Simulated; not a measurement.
# Ta2NF2 monolayer: phonon inputs changed, part 2 of 2

Aim: a phonon run on Ta2NF2 monolayer at the usual settings, then tests of other inputs against it.

DFT PBEsol, scalar-relativistic, plane waves, PAW.

So far, highest frequency on the path or at a solved wavevector (cm⁻¹): step 3 (response at finite wavevector) 655.

## 4. Test: looser force threshold

The change under test: looser force threshold. Small displacements give small forces, which a loose threshold can swamp. Against the base run the input also has finite displacements, to which this key belongs, in place of linear response, in the unit cell and a cap on SCF iterations.

Input file input.yaml:

```yaml
crystal:
  lattice:
    - [3.2550074214, 0.0, 0.0]
    - [-1.6275037107, 2.8189191164, 0.0]
    - [0.0, 0.0, 33.2]
  atoms:
    - { symbol: "N", position: [0.0, 0.0, 0.3012048193] }
    - { symbol: Ta, position: [0.3333333333, 0.6666666667, 0.3310790105] }
    - { symbol: Ta, position: [0.6666666667, 0.3333333333, 0.2713306281] }
    - { symbol: F, position: [0.6666666667, 0.3333333333, 0.3707335699] }
    - { symbol: F, position: [0.3333333333, 0.6666666667, 0.2316760686] }
  periodic: [true, true, false]
kpoints:
  mp_grid: { grid: [12, 12, 1] }
hamiltonian:
  xc: pbesol
scf:
  occupations: { method: methfessel_paxton, width: 0.15 }
  max_iter: 60
output:
  eigenvalues: true
phonons:
  method: fd
  supercell: [1, 1, 1]
  dr2_threshold: 0.0001
  amplitude: 0.002
```

Run with:

```sh
$ dft run input.yaml --threads 8 --pin off --max-ram 14336MiB --backend cpu --events-out ev --progress --plain --runs-dir out
```

Numbers of over 12 decimals in the logs are rounded to 6 here.

The log of the run:

```text
Warning: phonons.dr2_threshold = 1e-4 eV is looser than this run's default, which is 1e-7 eV or tighter. The error in the forces grows as the threshold's square root, so leave the key out unless less accurate forces are enough
[...]
Crystal: 5 atoms, lattice volume = 304.630 Å³
Basis set: ecut = 420 eV, 6063 PW (Γ), exchange–correlation on 48×48×450 points (8 copies of the dense FFT grid, shifted against one another)
Bands: 28, of which v1, the nominal top of the filled ones, is band 23 counted from 1 (22 counted from 0)
Symmetry: 12 space group operations
k-points: 19 of 144
[...]
SCF iter   1: F=—  HF=-21594.792135 eV  |F-HF|=—  |Δ(HF+E_count)|=         —  Δρ=7.76e-3  dr2=1.91e-1  ethr=1.77e-3  ⟨swp⟩=11.6  Hψ=3932  notcnv=0
[...]
SCF iter   5: F=-21594.749310 eV  HF=-21594.749305 eV  |F-HF|=4.60e-6  |Δ(HF+E_count)|=   2.35e-5  S|Δr|=    0.00e0  Δρ=4.35e-5  dr2=4.86e-6  ethr=1.62e-7  ⟨swp⟩=23.5  Hψ=5508  notcnv=0
SCF 1 converged in 5 iterations: F = -21594.749310 eV  dr2 = 4.86e-6
[...]
Symmetry: 2 space group operations
k-points: 43 of 144 (time reversal used)
[...]
iter 1 solved again at ethr=5.20e-8 eV; its pass at ethr=3.10e-3 eV (dr2=2.34e-5 eV) is discarded
[...]
SCF iter   2: F=-21594.749265 eV  HF=-21594.749272 eV  |F-HF|=7.01e-6  |Δ(HF+E_count)|=   5.42e-6  S|Δr|=    0.00e0  Δρ=5.65e-5  dr2=1.03e-5  ethr=5.20e-8  ⟨swp⟩=12.2  Hψ=9136  notcnv=0
SCF 2 converged in 2 iterations: F = -21594.749265 eV  dr2 = 1.03e-5
Symmetry: 6 space group operations
k-points: 19 of 144 (time reversal used)
[...]
SCF iter   2: F=-21594.749240 eV  HF=-21594.749294 eV  |F-HF|=5.44e-5  |Δ(HF+E_count)|=   1.67e-6  S|Δr|=    0.00e0  Δρ=6.66e-5  dr2=6.11e-5  ethr=1.55e-7  ⟨swp⟩=9.8  Hψ=4172  notcnv=0
SCF 3 converged in 2 iterations: F = -21594.749240 eV  dr2 = 6.11e-5
[...]
SCF iter   3: F=-21594.749291 eV  HF=-21594.749293 eV  |F-HF|=1.99e-6  |Δ(HF+E_count)|=   8.03e-6  S|Δr|=    0.00e0  Δρ=2.47e-5  dr2=2.71e-6  ethr=2.01e-7  ⟨swp⟩=11.7  Hψ=3876  notcnv=0
SCF 4 converged in 3 iterations: F = -21594.749291 eV  dr2 = 2.71e-6
[...]
SCF iter   2: F=-21594.749289 eV  HF=-21594.749303 eV  |F-HF|=1.34e-5  |Δ(HF+E_count)|=   8.14e-6  S|Δr|=    0.00e0  Δρ=3.44e-5  dr2=1.53e-5  ethr=3.73e-8  ⟨swp⟩=11.3  Hψ=8702  notcnv=0
SCF 5 converged in 2 iterations: F = -21594.749289 eV  dr2 = 1.53e-5
[...]
SCF iter   2: F=-21594.749267 eV  HF=-21594.749308 eV  |F-HF|=4.08e-5  |Δ(HF+E_count)|=   2.25e-5  S|Δr|=    0.00e0  Δρ=9.05e-5  dr2=4.73e-5  ethr=8.59e-8  ⟨swp⟩=13.1  Hψ=9796  notcnv=0
SCF 6 converged in 2 iterations: F = -21594.749267 eV  dr2 = 4.73e-5
[...]
SCF iter   2: F=-21594.749270 eV  HF=-21594.749274 eV  |F-HF|=3.77e-6  |Δ(HF+E_count)|=   6.53e-6  S|Δr|=    0.00e0  Δρ=4.64e-5  dr2=6.94e-6  ethr=4.26e-8  ⟨swp⟩=9.2  Hψ=9838  notcnv=0
SCF 7 converged in 2 iterations: F = -21594.749270 eV  dr2 = 6.94e-6
[...]
SCF iter   3: F=-21594.749274 eV  HF=-21594.749273 eV  |F-HF|=9.05e-7  |Δ(HF+E_count)|=   8.50e-6  S|Δr|=    0.00e0  Δρ=1.83e-5  dr2=6.71e-7  ethr=7.64e-8  ⟨swp⟩=11.1  Hψ=8542  notcnv=0
SCF 8 converged in 3 iterations: F = -21594.749274 eV  dr2 = 6.71e-7
WARN: the harmonic batch's force constants are those of the typed 0.002 Å and are not confirmed by those of another step (scf.occupations.method, Limitations): at a shorter step the SCFs' stop would leave too much of the work: a tighter phonons.dr2_threshold lets one be taken
SCF converged after 5 iterations
[...]
Free energy (F): -21594.749310 eV
[...]
Internal energy: -21594.750454 eV  (E = F + TS)
E sigma→0 (E₀):  -21594.749596 eV
Entropy (-TS):   0.001144 eV (0.229 meV/atom)
Fermi energy:    -3.439500 eV
[...]
--- Forces (eV/Å), atoms counted from 1 ---
  atom   1  N     -0.00000000     0.00000000     0.00000000
  atom   2  Ta     0.00000000     0.00000000    -0.00017277
  atom   3  Ta    -0.00000000    -0.00000000     0.00017277
  atom   4  F     -0.00000000    -0.00000000     0.00075330
  atom   5  F      0.00000000     0.00000000    -0.00075330
  max |Σ_I F_I| component: 1.16e-17 eV/Å
--- Band table (eV; the first three rows and the last of 19) ---
  k-point 0: bands = [... 19 lower, -10.0509, -5.9641, -5.9641, -4.1414, -3.6195, -2.4008, -1.8684, -1.8684, ... 1 higher]
  k-point 1: bands = [... 19 lower, -10.0184, -6.1418, -5.8188, -3.9686, -3.2699, -2.6004, -2.3292, -1.8811, ... 1 higher]
  k-point 2: bands = [... 19 lower, -9.9977, -6.4954, -5.4111, -3.8624, -2.7950, -2.6276, -2.3591, -1.8289, ... 1 higher]
  k-point 18: bands = [... 19 lower, -10.1824, -5.1512, -5.1512, -5.0683, -1.3844, -1.3844, -1.1438, -0.1181, ... 1 higher]
--- Phonons: 7 displaced members + reference (amplitude 0.002 Å, Σ member SCF iterations 16) ---
  symmetry images taken by strict's conditions (phonons.symmetry_images: auto; settled by no image being taken that strict refuses)
  ASR residual: 1.659e0 → 0.000e0 eV/Å²; symmetrization residual: 2.204e-1 eV/Å²
  largest component of a force at the reference: 7.5e-4 eV/Å
  ASR residual per site (eV/Å²): 1.66e0 3.20e-1 3.20e-1 3.89e-1 3.89e-1
[...]
zero-point energy: 0.257825 eV/cell   skipped modes (ω ≤ 0): 3   left out of the sums: 4.13e-4 of the cell's modes: C_V's classical limit lies that fraction below 3 k_B per atom; for a crystal, a wire or a layer, F and S can be off by more, and a phonons.interpolated_qmesh denser along its periods is the remedy for the sampling
```

Run time: 16 s. Hardware: 8 threads of Arm Neoverse V2, shared host; peak memory 0.91 GiB.

The run finished. A setting was moved off its sound value on purpose, so it serves as a test and not as the result.

The fault put into the input: a force threshold too loose for the displacement.

## 5. Test: Fermi-Dirac smearing 0.25 eV

The change under test: Fermi-Dirac smearing 0.25 eV. Smearing changes how the states near the Fermi level or the gap screen a displacement. Against the base run the input also has a 2×2×1 q mesh.

input.yaml, the sections that differ from step 4:

```yaml
scf:
  occupations: { method: fermi_dirac, width: 0.25 }
phonons:
  method: dfpt
  qmesh: [2, 2, 1]
  temperatures: { t_max: 1000, t_step: 50 }
  qpath:
    path:
      - [0.0, 0.0, 0.0]
      - [0.5, 0.0, 0.0]
      - [0.33333333, 0.33333333, 0.0]
      - [0.0, 0.0, 0.0]
    npoints: 10
# crystal, kpoints, hamiltonian, output: as in step 4
```

The log of the run:

```text
[...]
band count auto-derived: 32 (N_el = 45.0; filled up to band 23; 28 by the electrons, moments and atoms)
[...]
Crystal: 5 atoms, lattice volume = 304.630 Å³
Basis set: ecut = 420 eV, 6063 PW (Γ), exchange–correlation on 48×48×450 points (8 copies of the dense FFT grid, shifted against one another)
Bands: 32, of which v1, the nominal top of the filled ones, is band 23 counted from 1 (22 counted from 0)
Symmetry: 12 space group operations
k-points: 19 of 144 (irreducible under 6 space group operations, time reversal used)
[...]
SCF iter   1: F=—  HF=-21594.974124 eV  |F-HF|=—  |Δ(HF+E_count)|=         —  Δρ=7.61e-3  dr2=1.83e-1  ethr=1.77e-3  ⟨swp⟩=11.3  Hψ=4428  notcnv=0
[...]
SCF iter  10: F=-21594.935180 eV  HF=-21594.935180 eV  |F-HF|=8.37e-11  |Δ(HF+E_count)|=  3.42e-10  Δρ=2.21e-8  dr2=1.01e-12  ethr=1.00e-12  ⟨swp⟩=17.6  Hψ=4846  notcnv=0
SCF 1 converged in 10 iterations: F = -21594.935180 eV  dr2 = 1.01e-12
[...]
SCF converged after 10 iterations
Free energy (F): -21594.935180 eV
[...]
Internal energy: -21594.554865 eV  (E = F + TS)
E sigma→0 (E₀):  -21594.745023 eV
Entropy (-TS):   -0.380315 eV (-76.063 meV/atom)
Fermi energy:    -3.523108 eV
[...]
--- Band table (eV; the first three rows and the last of 19) ---
  k-point 0: bands = [... 19 lower, -10.0787, -6.0036, -6.0036, -4.1789, -3.6549, -2.4335, -1.9016, -1.9016, ... 5 higher]
  k-point 1: bands = [... 19 lower, -10.0464, -6.1813, -5.8581, -4.0070, -3.3052, -2.6317, -2.3607, -1.9140, ... 5 higher]
  k-point 2: bands = [... 19 lower, -10.0260, -6.5349, -5.4499, -3.9014, -2.8306, -2.6581, -2.3891, -1.8612, ... 5 higher]
  k-point 18: bands = [... 19 lower, -10.2112, -5.1897, -5.1897, -5.1051, -1.4178, -1.4178, -1.1759, -0.1509, ... 5 higher]
  ° read free of the cell's end (the report's vacuum.weakly_bound_levels)
[...]
ASR residual: 1.553e-3 → 0.000e0 eV/Å²; symmetrization residual: 3.950e-4 eV/Å²
[...]
ASR residual per site (eV/Å²): 3.30e-4 1.54e-3 1.55e-3 2.10e-4 2.10e-4
[...]
--- Phonons (arbitrary-q DFPT): 2 irreducible q on the 2×2×1 mesh ---
[...]
interpolated dispersion: 31 rows × 15 modes
[...]
```

Run time: 2.5 min. Hardware: 8 threads; peak memory 1.8 GiB; 18 min of CPU time.

This step gave:

```
sum-rule residual before enforcement                    : 0.001553 eV/Å²
lowest frequency on the path                            : -138.9 cm⁻¹
highest frequency on the path or at a solved wavevector : 642.9 cm⁻¹
highest optical mode at the zone centre (no LO-TO term) : 642.9 cm⁻¹
lowest optical zone-centre mode                         : 115.4 cm⁻¹
lowest mode on the q mesh (acoustic modes at Γ apart)   : -138.9 cm⁻¹
```

Frequencies (cm⁻¹) solved at each irreducible wavevector; negative means imaginary. Frequencies by wavevector, by row:

```csv
q in reciprocal lattice units,star,mode 1,mode 2,mode 3,mode 4,mode 13,mode 14,mode 15
0 0 0,1,0,0,0,115.4,390.4,642.9,642.9
0 -0.5 0,3,-138.9,-1.9,114.8,129,404.9,635.6,642.5
```

Patterns of degenerate modes are one choice out of their space. Modes at Γ, with each element's share of the kinetic energy:

```csv
mode,frequency (cm⁻¹),symmetry,N %,Ta %,F %
1,0.0,acoustic,3,87,9
2,0.0,acoustic,3,87,9
3,0.0,acoustic,3,87,9
4,115.4,Eg,0,73,27
5,115.4,Eg,0,73,27
6,191.8,Eu,0,9,91
7,191.8,Eu,0,9,91
8,211.9,Eg,0,27,73
9,211.9,Eg,0,27,73
10,215.2,A1g,0,84,16
11,354.7,A2u,17,12,70
12,359.6,A1g,0,16,84
13,390.4,A2u,80,0,20
14,642.9,Eu,96,3,0
15,642.9,Eu,96,3,0
```

With Fermi-Dirac smearing 0.25 eV the modes at Γ move by up to 46.9 cm⁻¹.

## 6. Test: a typed displacement of 0.002 Å

The change under test: a typed displacement of 0.002 Å. A short step drowns in force noise and a long one picks up anharmonic terms. Against the base run the input also has finite displacements, to which this key belongs, in place of linear response, in the unit cell.

input.yaml, the sections that differ from step 5:

```yaml
scf:
  occupations: { method: methfessel_paxton, width: 0.15 }
phonons:
  method: fd
  supercell: [1, 1, 1]
  amplitude: 0.002
# crystal, kpoints, hamiltonian, output: as in step 5
```

The log of the run:

```text
[...]
Crystal: 5 atoms, lattice volume = 304.630 Å³
Basis set: ecut = 420 eV, 6063 PW (Γ), exchange–correlation on 48×48×450 points (8 copies of the dense FFT grid, shifted against one another)
Bands: 28, of which v1, the nominal top of the filled ones, is band 23 counted from 1 (22 counted from 0)
Symmetry: 12 space group operations
k-points: 19 of 144
[...]
SCF iter   1: F=—  HF=-21594.792135 eV  |F-HF|=—  |Δ(HF+E_count)|=         —  Δρ=7.76e-3  dr2=1.91e-1  ethr=1.77e-3  ⟨swp⟩=11.6  Hψ=3932  notcnv=0
[...]
SCF iter   9: F=-21594.749311 eV  HF=-21594.749311 eV  |F-HF|=2.73e-10  |Δ(HF+E_count)|=   4.62e-9  S|Δr|=    0.00e0  Δρ=1.20e-7  dr2=3.38e-11  ethr=1.00e-12  ⟨swp⟩=19.2  Hψ=4173  notcnv=0
SCF 1 converged in 9 iterations: F = -21594.749311 eV  dr2 = 3.38e-11
[...]
Symmetry: 2 space group operations
k-points: 43 of 144 (time reversal used)
[...]
SCF iter   6: F=-21594.749270 eV  HF=-21594.749270 eV  |F-HF|=2.18e-11  |Δ(HF+E_count)|=   1.07e-9  S|Δr|=    0.00e0  Δρ=2.51e-8  dr2=1.16e-12  ethr=1.00e-12  ⟨swp⟩=11.8  Hψ=9184  notcnv=0
SCF 2 converged in 6 iterations: F = -21594.749270 eV  dr2 = 1.16e-12
Symmetry: 6 space group operations
k-points: 19 of 144 (time reversal used)
[...]
SCF iter   8: F=-21594.749293 eV  HF=-21594.749293 eV  |F-HF|=0.00e0  |Δ(HF+E_count)|=  6.62e-10  S|Δr|=    0.00e0  Δρ=2.97e-8  dr2=2.46e-12  ethr=1.00e-12  ⟨swp⟩=11.6  Hψ=4033  notcnv=0
SCF 3 converged in 8 iterations: F = -21594.749293 eV  dr2 = 2.46e-12
[...]
SCF iter   6: F=-21594.749293 eV  HF=-21594.749293 eV  |F-HF|=3.27e-11  |Δ(HF+E_count)|=  5.09e-11  S|Δr|=    0.00e0  Δρ=1.36e-8  dr2=3.38e-13  ethr=1.00e-12  ⟨swp⟩=9.8  Hψ=3392  notcnv=0
SCF 4 converged in 6 iterations: F = -21594.749293 eV  dr2 = 3.38e-13
[...]
SCF iter   8: F=-21594.749302 eV  HF=-21594.749302 eV  |F-HF|=2.18e-11  |Δ(HF+E_count)|=  6.18e-11  S|Δr|=    0.00e0  Δρ=2.55e-8  dr2=1.39e-12  ethr=1.00e-12  ⟨swp⟩=11.1  Hψ=8644  notcnv=0
SCF 5 converged in 8 iterations: F = -21594.749302 eV  dr2 = 1.39e-12
[...]
SCF iter   5: F=-21594.749302 eV  HF=-21594.749302 eV  |F-HF|=4.00e-11  |Δ(HF+E_count)|=  2.55e-11  S|Δr|=    0.00e0  Δρ=3.52e-8  dr2=2.14e-12  ethr=1.00e-12  ⟨swp⟩=10.5  Hψ=9478  notcnv=0
SCF 6 converged in 5 iterations: F = -21594.749302 eV  dr2 = 2.14e-12
[...]
SCF iter   8: F=-21594.749274 eV  HF=-21594.749274 eV  |F-HF|=5.09e-11  |Δ(HF+E_count)|=  4.37e-11  S|Δr|=    0.00e0  Δρ=2.04e-8  dr2=1.60e-12  ethr=1.00e-12  ⟨swp⟩=11.5  Hψ=8961  notcnv=0
SCF 7 converged in 8 iterations: F = -21594.749274 eV  dr2 = 1.60e-12
[...]
SCF iter   5: F=-21594.749274 eV  HF=-21594.749274 eV  |F-HF|=2.18e-11  |Δ(HF+E_count)|=  3.64e-12  S|Δr|=    0.00e0  Δρ=2.25e-8  dr2=2.51e-12  ethr=1.00e-12  ⟨swp⟩=11.2  Hψ=8797  notcnv=0
SCF 8 converged in 5 iterations: F = -21594.749274 eV  dr2 = 2.51e-12
SCF converged after 9 iterations
[...]
Free energy (F): -21594.749311 eV
[...]
Internal energy: -21594.750456 eV  (E = F + TS)
E sigma→0 (E₀):  -21594.749598 eV
Entropy (-TS):   0.001145 eV (0.229 meV/atom)
Fermi energy:    -3.439902 eV
[...]
--- Forces (eV/Å), atoms counted from 1 ---
  atom   1  N     -0.00000000     0.00000000     0.00000000
  atom   2  Ta     0.00000000     0.00000000    -0.00000439
  atom   3  Ta    -0.00000000    -0.00000000     0.00000439
  atom   4  F     -0.00000000    -0.00000000     0.00001078
  atom   5  F      0.00000000     0.00000000    -0.00001078
  max |Σ_I F_I| component: 3.16e-30 eV/Å
--- Band table (eV; the first three rows and the last of 19) ---
  k-point 0: bands = [... 19 lower, -10.0516, -5.9646, -5.9646, -4.1414, -3.6194, -2.4009, -1.8686, -1.8686, ... 1 higher]
  k-point 1: bands = [... 19 lower, -10.0191, -6.1423, -5.8193, -3.9687, -3.2699, -2.6004, -2.3293, -1.8814, ... 1 higher]
  k-point 2: bands = [... 19 lower, -9.9984, -6.4958, -5.4116, -3.8626, -2.7952, -2.6275, -2.3589, -1.8292, ... 1 higher]
  k-point 18: bands = [... 19 lower, -10.1833, -5.1518, -5.1518, -5.0687, -1.3846, -1.3846, -1.1439, -0.1182, ... 1 higher]
[...]
ASR residual: 6.380e-4 → 0.000e0 eV/Å²; symmetrization residual: 3.052e-4 eV/Å²
  largest component of a force at the reference: 1.1e-5 eV/Å
  ASR residual per site (eV/Å²): 3.29e-4 5.76e-5 5.76e-5 6.38e-4 6.38e-4
[...]
```

Elapsed: 22 s, on 8 threads; peak memory 0.92 GiB; 2.8 min of CPU time.

This step gave:

- sum-rule residual before enforcement: 6.38e-4 eV/Å²
- highest optical mode at the zone centre (no LO-TO term): 648.4 cm⁻¹
- lowest optical zone-centre mode: 122.4 cm⁻¹

Patterns of degenerate modes are one choice out of their space. Modes at Γ, with each element's share of the kinetic energy:

```csv
mode,frequency (cm⁻¹),symmetry,N %,Ta %,F %
1,0.0,acoustic,3,87,9
2,0.0,acoustic,3,87,9
3,0.0,acoustic,3,87,9
4,122.4,Eg,0,76,24
5,122.4,Eg,0,76,24
6,192.9,Eu,0,9,91
7,192.9,Eu,0,9,91
8,212.2,Eg,0,24,76
9,212.2,Eg,0,24,76
10,235.1,A1g,0,80,20
11,350.8,A2u,11,12,77
12,373.7,A1g,0,20,80
13,437.3,A2u,86,0,14
14,648.4,Eu,97,3,0
15,648.4,Eu,97,3,0
```

With finite displacements and a typed displacement of 0.002 Å in place of linear response, the modes at Γ move by less than 0.1 cm⁻¹.

## 7. What came out

```
highest optical mode at the zone centre (no LO-TO term), base                            : 648 cm⁻¹
lowest optical zone-centre mode, base                                                    : 122 cm⁻¹
highest optical mode at the zone centre (no LO-TO term), Fermi-Dirac smearing 0.25 eV    : 643 cm⁻¹
lowest optical zone-centre mode, Fermi-Dirac smearing 0.25 eV                            : 115 cm⁻¹
highest optical mode at the zone centre (no LO-TO term), a typed displacement of 0.002 Å : 648 cm⁻¹
lowest optical zone-centre mode, a typed displacement of 0.002 Å                         : 122 cm⁻¹
```

Of the tests that ran, the largest move (46.9 cm⁻¹) comes with Fermi-Dirac smearing 0.25 eV. With finite displacements and looser force threshold in place of linear response, the modes at Γ move by up to 30.7 cm⁻¹, and the result is not to be trusted. With Fermi-Dirac smearing 0.25 eV the modes at Γ move by up to 46.9 cm⁻¹. With finite displacements and a typed displacement of 0.002 Å in place of linear response, the modes at Γ move by less than 0.1 cm⁻¹. The base run itself has imaginary modes: it ran to its end, but the structure is not a minimum. With no gap, or one that is small against the smearing, the frequencies hang on the k mesh and the smearing, most of all near Kohn anomalies. The phonon runs are without spin polarisation, although the cell has an odd electron count. In a sheet or slab the interpolated bending branch near Γ is rough, since the rotational sum rule isn't imposed. Spin-orbit coupling is left out, which can matter for the heavy elements here. A phonon run warned that its eigensolver left some bands unconverged in a pass. The starting cell was built on a prototype and not taken from a measurement. These are harmonic frequencies at zero temperature: anharmonic shifts, linewidths and thermal expansion are left out.

[Logs are printed without paths, hosts, clocks, repeated set-up lines and the standing remarks that a program may print on its own settings, such as how far it seeks lower states.]

[Hosts, paths, dates, database ids (printed as entryN), source tags and the programs' standing remarks are cut or masked in the printed files.]
